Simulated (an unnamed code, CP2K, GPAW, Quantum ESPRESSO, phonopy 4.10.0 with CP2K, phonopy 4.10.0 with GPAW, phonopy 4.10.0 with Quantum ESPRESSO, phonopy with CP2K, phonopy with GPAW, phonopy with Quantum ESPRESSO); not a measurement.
# SiBi (Fm-3m once relaxed): modes at Γ in several programs

Aim: the zone-centre modes of SiBi (Fm-3m once relaxed) from the forces on displaced atoms, in more than one program.

Method: DFT LDA, scalar-relativistic, plane waves, JTH PAW pseudopotentials (first level), in Quantum ESPRESSO 7.5.

Report form: the programs' logs are mostly left out.

The structure was built from a prototype and need not be the compound's stable phase.

### Step 1. The starting structure

The structure is trigonal, space group R-3m (No. 166). The conventional cell has a = 4.135 Å, b = 4.135 Å, c = 10.293 Å, α = 90.00°, β = 90.00°, γ = 120.00°. Nearest to Si lie 6 Bi at 2.94 Å. Bi has 6 Si at 2.94 Å nearest. Farther neighbours are not listed.

### Step 2. A first look

A cheap run with smearing and empty bands tells whether the crystal has a gap, which sets the smearing width and the k meshes later on.

This step: DFT LDA, scalar-relativistic, plane waves, PAW; PAW set soft_1 (unnamed code).

File input.yaml:

```yaml
crystal:
  lattice:
    - [2.06735, 1.19358, 3.43091]
    - [-2.06735, 1.19358, 3.43091]
    - [0.0, -2.38717, 3.43091]
  atoms:
    - { symbol: Si, position: [0.0, 0.0, 0.0] }
    - { symbol: Bi, position: [0.5, 0.5, 0.5] }
kpoints:
  mp_grid: { grid: [6, 6, 6] }
hamiltonian:
  xc: lda
  pseudopotentials: { kind: paw, paw: { folder: soft_1 }, xc_functional: pbe }
scf:
  occupations: { method: gaussian, width: 0.1 }
output:
  forces: true
  stress: true
  eigenvalues: true
```

Started as:

```bash
$ dft run input.yaml --threads 4 --pin off --max-ram 9216MiB --backend cpu --events-out ev --progress --plain --runs-dir out
```

The job ended after 0.52 s (4 threads of Arm Neoverse V1, shared host; peak memory 0.29 GiB).

Numbers from this step:

```
pressure          : -3.989 GPa
volume per atom   : 25.40 Å³
gap on the k-mesh : 0 eV
```

No gap opens on this mesh, so smearing is kept; the start stands at -4.0 GPa.

### Step 3. Relaxing the cell, Quantum ESPRESSO LDA

A level has its own equilibrium cell, which is sought here; levels that aren't relaxed below take the first one's cell. Plane waves with JTH PAW potentials: the basis doesn't move with the atoms and converges with the cutoff.

This step: DFT LDA, scalar-relativistic, plane waves, JTH PAW pseudopotentials (Quantum ESPRESSO 7.5).

File relax.py:

```python
import os
import numpy as np
from ase.io import read, write
from ase.calculators.espresso import Espresso, EspressoProfile
from ase.constraints import FixSymmetry
from ase.optimize import BFGS
from ase.filters import FrechetCellFilter

def calculator(label):
    return Espresso(profile=EspressoProfile(command='mpirun -n 4 pw.x -nk 4', pseudo_dir=os.path.abspath('pseudo')), directory=label,
                    pseudopotentials={'Si': 'Si.upf', 'Bi': 'Bi.upf'}, kpts=(12, 12, 12),
                    input_data=dict(ecutwfc=54.0, ecutrho=270.0, occupations='smearing', smearing='fd', degauss=0.00735, conv_thr=1e-10,
                                    mixing_beta=0.7, electron_maxstep=200, tprnfor=True, tstress=True))

atoms = read('POSCAR')
atoms.set_constraint(FixSymmetry(atoms, symprec=1e-3))
atoms.calc = calculator('relax')
opt = BFGS(FrechetCellFilter(atoms), trajectory='relax.traj')
if not opt.run(fmax=0.002, steps=80):
    raise RuntimeError('relaxation not converged')
print('cell', atoms.cell.cellpar().round(4), 'volume per atom', round(atoms.get_volume() / len(atoms), 4))
```

File POSCAR:

```
Si Bi
 1.0000000000000000
     2.0673499999999998    1.1935800000000001    3.4309099999999999
    -2.0673499999999998    1.1935800000000001    3.4309099999999999
     0.0000000000000000   -2.3871699999999998    3.4309099999999999
 Si  Bi 
   1   1
Direct
  0.0000000000000000 -0.0000000000000000 -0.0000000000000000
  0.5000000000000000  0.5000000000000000  0.4999999999999999
```

Started as:

```bash
$ python relax.py
```

Step by step:

| step | energy less that of the first step (eV) | volume (Å³) |
| --- | --- | --- |
| 1 | 0.0000 | 50.80 |
| 2 | -0.0140 | 50.12 |
| 3 | -0.0345 | 47.43 |
| 4 | -0.0352 | 47.65 |
| 5 | -0.0353 | 47.65 |
| 6 | -0.0358 | 47.68 |
| 7 | -0.0357 | 47.65 |

```csv
cell as run,before,after,change
a (Å),4.180,4.069,-2.6 %
b (Å),4.180,4.069,-2.6 %
c (Å),4.180,4.069,-2.6 %
α (°),59.29,60.00,+1.2 %
β (°),59.29,60.00,+1.2 %
γ (°),59.29,60.00,+1.2 %
volume (Å³/atom),25.40,23.82,-6.2 %
```

The relaxed structure:

```cif
data_structure
_symmetry_space_group_name_H-M 'P 1'
_symmetry_Int_Tables_number 1
_cell_length_a 4.0693
_cell_length_b 4.0693
_cell_length_c 4.0693
_cell_angle_alpha 59.998
_cell_angle_beta 59.998
_cell_angle_gamma 59.998
_cell_volume 47.65
loop_
_atom_site_label
_atom_site_type_symbol
_atom_site_fract_x
_atom_site_fract_y
_atom_site_fract_z
_atom_site_occupancy
Si1 Si 0.00000 0.00000 0.00000 1
Bi2 Bi 0.50000 0.50000 0.50000 1
```

Numbers from this step:

```
volume per atom : 23.82 Å³
```

The symmetry went from R-3m to Fm-3m, so the modes below belong to that structure, in the cell as given. The cutoff is raised for this step, since the stress converges more slowly than the forces and a low one would shrink the cell.

### Step 4. Displaced cells, Quantum ESPRESSO LDA (own cell)

At the zone centre all cells move alike, so single atoms of the unit cell are moved, by 0.02 Å along the few directions that symmetry leaves unlike.

File forces.py:

```python
import os
import numpy as np
from ase.io import read, write
from ase.calculators.espresso import Espresso, EspressoProfile
from glob import glob

def calculator(label):
    return Espresso(profile=EspressoProfile(command='mpirun -n 4 pw.x -nk 4', pseudo_dir=os.path.abspath('pseudo')), directory=label,
                    pseudopotentials={'Si': 'Si.upf', 'Bi': 'Bi.upf'}, kpts=(12, 12, 12),
                    input_data=dict(ecutwfc=40.0, ecutrho=200.0, occupations='smearing', smearing='fd', degauss=0.00735, conv_thr=1e-10,
                                    mixing_beta=0.7, electron_maxstep=200, tprnfor=True, tstress=False))

forces = []
for name in sorted(glob('POSCAR-*')):
    atoms = read(name, format='vasp')
    atoms.calc = calculator(name.replace('POSCAR', 'disp'))
    forces.append(atoms.get_forces())
    print(name, 'energy', round(atoms.get_potential_energy(), 6), 'eV  largest force', round(float(abs(forces[-1]).max()), 5), 'eV/A', flush=True)
np.save('forces.npy', np.array(forces))
```

File POSCAR:

```
Si Bi
 1.0000000000000000
     2.0346307729933661    1.1746946244892154    3.3225381391988402
    -2.0346307729933653    1.1746946244892158    3.3225381391988398
     0.0000000000000000   -2.3493892489784334    3.3225381391988407
 Si  Bi 
   1   1
Direct
  0.0000000000000000 -0.0000000000000000 -0.0000000000000000
  0.4999999999999998  0.5000000000000001  0.4999999999999999
```

File displace.py:

```python
import phonopy
from phonopy.interface.calculator import read_crystal_structure, write_supercells_with_displacements

cell, info = read_crystal_structure('POSCAR', interface_mode='vasp')
ph = phonopy.Phonopy(cell, supercell_matrix=[1, 1, 1], primitive_matrix='P')
ph.generate_displacements(distance=0.02)
write_supercells_with_displacements('vasp', ph.supercell, ph.supercells_with_displacements)
ph.save('phonopy_disp.yaml')
print(len(ph.supercells_with_displacements), 'displaced supercells of', len(ph.supercell), 'atoms')
```

Started as:

```bash
$ python displace.py
$ python forces.py
```

The largest force component is 0.028 eV/Å. The forces are taken at 40 Ry, well under the cutoff of the relaxation, so they carry a larger basis error.

### Step 5. Force constants by phonopy, Quantum ESPRESSO LDA (own cell)

Forces over shifts give the constants, symmetry fills in the rest, and the drift of the forces is removed so that the acoustic modes vanish at Γ.

File phonons.py:

```python
import numpy as np
import phonopy

ph = phonopy.load('phonopy_disp.yaml', produce_fc=False, is_nac=False)
f = np.load('forces.npy')
ph.forces = f - f.mean(axis=1, keepdims=True)
ph.produce_force_constants()
ph.symmetrize_force_constants()
ph.run_qpoints([[0, 0, 0]])
print('THz', np.round(ph.qpoints.frequencies[0], 3))
ph.set_irreps([0, 0, 0], degeneracy_tolerance=0.05)
ph.show_irreps()
```

Started as:

```bash
$ python phonons.py
```

Worked out from the results:

```yaml
highest_optical_zone_centre_mode_no_lo_to_term: 138.2 cm⁻¹
lowest_optical_zone_centre_mode: 138.2 cm⁻¹
```

No LO-TO term; unit eigenvectors of the mass-weighted matrix. Modes at Γ, with each element's share of the kinetic energy:

| mode | frequency (cm⁻¹) | symmetry | Si % | Bi % |
| --- | --- | --- | --- | --- |
| 1 | 0.0 | T1u | 12 | 88 |
| 2 | 0.0 | T1u | 12 | 88 |
| 3 | 0.0 | T1u | 12 | 88 |
| 4 | 138.2 | T1u | 88 | 12 |
| 5 | 138.2 | T1u | 88 | 12 |
| 6 | 138.2 | T1u | 88 | 12 |

Displacements in mode 4 (138.2 cm⁻¹), the largest set to 1:
```
Si1  0.00  0.00  1.00
Bi2  0.00  0.00 -0.13
```

The lowest optical mode at Γ lies at 138 cm⁻¹.

### Step 6. Displaced cells, GPAW LDA

Plane waves don't move with the atoms and converge with the cutoff; the PAW setups add fixed atomic parts.

This step: DFT LDA, scalar-relativistic, plane waves, GPAW PAW setups (GPAW 26.7.0).

File forces.py:

```python
import os
import numpy as np
from ase.io import read, write
from gpaw import GPAW, PW, FermiDirac
from glob import glob
from ase.parallel import parprint, world

def calculator(label):
    return GPAW(mode=PW(600), xc='LDA', kpts={'size': (12, 12, 12), 'gamma': True}, occupations=FermiDirac(0.1),
                convergence={'forces': 1e-4, 'density': 1e-7}, maxiter=200, txt=label + '.txt')

forces = []
for name in sorted(glob('POSCAR-*')):
    atoms = read(name, format='vasp')
    atoms.calc = calculator(name.replace('POSCAR', 'disp'))
    forces.append(atoms.get_forces())
    parprint(name, 'energy', round(atoms.get_potential_energy(), 6), 'eV  largest force', round(float(abs(forces[-1]).max()), 5), 'eV/A', flush=True)
if world.rank == 0:
    np.save('forces.npy', np.array(forces))
```

POSCAR is that of step 4.

displace.py is that of step 4.

Started as:

```bash
$ python displace.py
$ mpirun -n 4 gpaw python forces.py
```

Numbers from this step:

- net force left over, by displaced cell: 0, 0 eV/Å

The largest force component is 0.027 eV/Å.

### Step 7. Force constants by phonopy, GPAW LDA

phonons.py is that of step 5.

Started as:

```bash
$ python phonons.py
```

Worked out from the results:

| Property | Result |
| --- | --- |
| highest optical zone-centre mode (no LO-TO term) | 135.6 cm⁻¹ |
| lowest optical zone-centre mode | 135.6 cm⁻¹ |

No LO-TO term; unit eigenvectors of the mass-weighted matrix. The modes at Γ (shares of kinetic energy by element, %):

```
mode  frequency (cm⁻¹)  symmetry  Si %  Bi %
   1               0.0       T1u    12    88
   2               0.0       T1u    12    88
   3               0.0       T1u    12    88
   4             135.6       T1u    88    12
   5             135.6       T1u    88    12
   6             135.6       T1u    88    12
```

The highest optical mode goes from 138.2 cm⁻¹ in the first level to 135.6 cm⁻¹ in the same cell.

### Step 8. The two compared: Quantum ESPRESSO LDA JTH PAW 40 (own cell) and GPAW LDA 600

Modes are matched by rank at each shared wavevector, so modes of unlike symmetry can be paired where their order differs.

Numbers from this step:

```yaml
root_mean_square_difference: 2.57 cm⁻¹
largest_difference: 2.57 cm⁻¹
```

Mode numbers are those of the first run; the acoustic modes at Γ are left out. Frequencies side by side, by row:

```csv
q (reciprocal lattice),mode,Quantum ESPRESSO LDA JTH PAW 40 (own cell) (cm⁻¹),GPAW LDA 600 (cm⁻¹)
0 0 0,4,138.2,135.6
0 0 0,5,138.2,135.6
0 0 0,6,138.2,135.6
```

The largest difference on the solved modes is 2.6 cm⁻¹, 1.9 % of the first level's highest frequency.

### Step 9. Forces on displaced atoms, CP2K LDA DZVP-MOLOPT-SR-GTH

Gaussian orbitals (DZVP-MOLOPT-SR-GTH) carry the states and a plane-wave grid the density; both limit the forces.

This step: DFT LDA, Gaussian and plane waves, DZVP-MOLOPT-SR-GTH basis, GTH pseudopotentials (CP2K 2026.2).

File forces.py:

```python
import os
import numpy as np
from ase.io import read, write
from ase.units import Rydberg
from ase.calculators.cp2k import CP2K
from glob import glob

INP = '''&FORCE_EVAL
 &DFT
  &XC
   &XC_FUNCTIONAL PADE
   &END
  &END
  &MGRID
   REL_CUTOFF 60
  &END
  &QS
   EPS_DEFAULT 1E-12
  &END
  &KPOINTS
   SCHEME MONKHORST-PACK 12 12 12
   GAMMA_CENTERED T
  &END
  &SCF
   EPS_SCF 2E-8
   SCF_GUESS ATOMIC
   ADDED_MOS 8
   &DIAGONALIZATION
   &END
   &MIXING
    METHOD BROYDEN_MIXING
    ALPHA 0.2
    NBUFFER 10
   &END
   &SMEAR
    METHOD FERMI_DIRAC
    ELECTRONIC_TEMPERATURE 1160
   &END
  &END
 &END
&END'''

def calculator(label):
    return CP2K(command='mpirun -n 4 cp2k.psmp -s', label=label, xc=None, basis_set='DZVP-MOLOPT-SR-GTH', basis_set_file='BASIS_MOLOPT',
                potential_file='GTH_POTENTIALS', pseudo_potential='GTH-PADE', cutoff=800 * Rydberg, max_scf=200,
                stress_tensor=False, print_level='MEDIUM', inp=INP)

forces = []
for name in sorted(glob('POSCAR-*')):
    atoms = read(name, format='vasp')
    atoms.calc = calculator(name.replace('POSCAR', 'disp'))
    forces.append(atoms.get_forces())
    print(name, 'energy', round(atoms.get_potential_energy(), 6), 'eV  largest force', round(float(abs(forces[-1]).max()), 5), 'eV/A', flush=True)
    atoms.calc.close()
np.save('forces.npy', np.array(forces))
```

POSCAR is that of step 6.

displace.py is that of step 6.

Started as:

```bash
$ python displace.py
$ python forces.py
```

The largest force component is 0.019 eV/Å.

### Step 10. From forces to phonons, CP2K LDA DZVP-MOLOPT-SR-GTH

phonons.py is that of step 7.

Started as:

```bash
$ python phonons.py
```

Worked out from the results:

```
highest optical zone-centre mode (no LO-TO term) : 114.4 cm⁻¹
lowest optical zone-centre mode                  : 114.4 cm⁻¹
```

No LO-TO term; unit eigenvectors of the mass-weighted matrix. The modes at Γ (shares of kinetic energy by element, %):

```csv
mode,frequency (cm⁻¹),symmetry,Si %,Bi %
1,0.0,T1u,12,88
2,0.0,T1u,12,88
3,0.0,T1u,12,88
4,114.4,T1u,88,12
5,114.4,T1u,88,12
6,114.4,T1u,88,12
```

The highest optical mode goes from 138 cm⁻¹ in the first level to 114 cm⁻¹ in the same cell.

### Step 11. Side by side: Quantum ESPRESSO LDA JTH PAW 40 (own cell) and CP2K LDA DZVP-MOLOPT-SR-GTH 800

Worked out from the results:

```
root-mean-square difference : 23.79 cm⁻¹
largest difference          : 23.79 cm⁻¹
```

Optical modes, paired by symmetry label. Frequencies side by side, by row:

```
q (reciprocal lattice)  mode  Quantum ESPRESSO LDA JTH PAW 40 (own cell) (cm⁻¹)  CP2K LDA DZVP-MOLOPT-SR-GTH 800 (cm⁻¹)
                 0 0 0     4                                              138.2                                   114.4
                 0 0 0     5                                              138.2                                   114.4
                 0 0 0     6                                              138.2                                   114.4
```

The largest difference on the solved modes is 23.8 cm⁻¹, 17 % of the first level's highest frequency, on a mode that goes from 138 to 114 cm⁻¹. With one functional a miss of this size is no scatter between programs: it points to the atomic-orbital basis or the pseudopotentials of the second run.

### Step 12. The ladder

Results are set side by side.

Optical modes at the zone centre, no LO-TO term. Levels:

| level | volume (Å³/atom) | highest (cm⁻¹) | median (cm⁻¹) | lowest optical (cm⁻¹) | imaginary modes |
| --- | --- | --- | --- | --- | --- |
| Quantum ESPRESSO LDA JTH PAW 40 (own cell) | 23.82 | 138.2 | 138.2 | 138.2 | 0 |
| GPAW LDA 600 | 23.82 | 135.6 | 135.6 | 135.6 | 0 |
| CP2K LDA DZVP-MOLOPT-SR-GTH 800 | 23.82 | 114.4 | 114.4 | 114.4 | 0 |

The highest mode spans 114.4 to 138.2 cm⁻¹ over the rows.

### Step 13. What came out

| Quantity | Value |
| --- | --- |
| space group after relaxation | Fm-3m |
| highest and lowest optical mode, Quantum ESPRESSO LDA JTH PAW 40 (own cell) | 138 and 138 cm⁻¹ |
| highest and lowest optical mode, GPAW LDA 600 | 136 and 136 cm⁻¹ |
| highest and lowest optical mode, CP2K LDA DZVP-MOLOPT-SR-GTH 800 | 114 and 114 cm⁻¹ |
| highest optical zone-centre mode (no LO-TO term) (first level) | 138.2 cm⁻¹ |

What this shows: With Quantum ESPRESSO LDA the optical modes of SiBi at the zone centre lie at 138 cm⁻¹, so it is stable at Γ. In the first level's cell, GPAW LDA 600 misses Quantum ESPRESSO LDA JTH PAW 40 by 1.9 %, and CP2K LDA DZVP-MOLOPT-SR-GTH 800, the farthest of those kept, misses it by 17 % of its highest frequency (root mean square). GPAW LDA 600 and CP2K LDA DZVP-MOLOPT-SR-GTH 800 stand 15 % apart by the same measure. Where modes are paired by rank, a crossing of modes can hide larger changes than these shares show. Run on this crystal but set aside and not shown: CP2K GFN1-xTB (far from the first level; it missed the first level by 254 % in the root mean square). No row of the table has an imaginary mode at the zone centre; other wavevectors were not solved. These are harmonic frequencies at zero temperature: anharmonic shifts and linewidths and thermal expansion are left out. Spin-orbit coupling is left out, which can matter for the heavy elements here. In a metal the frequencies hang on the k mesh and the smearing, most of all near Kohn anomalies. The runs are without spin polarisation, although the cell has an odd electron count or an open d or f shell, so a magnetic state was not tested. The unnamed code's run uses PAW files made for PBE under another functional. The structure is a hypothetical one, built on a prototype. The electrons are smeared by 0.0999611 and 0.1 eV in the forces, which acts like an electron temperature; in a metal or semimetal, modes can move by several per cent with it and with the k mesh.

[Host names and launcher messages were left out of these logs when they were recorded.]

[Logs are printed without paths, hosts, clocks, repeated set-up lines and the standing remarks that a program may print on its own settings, such as how far it seeks lower states.]

[Hosts, paths, dates, database ids (printed as entryN), source tags and the programs' standing remarks are cut or masked in the printed files.]
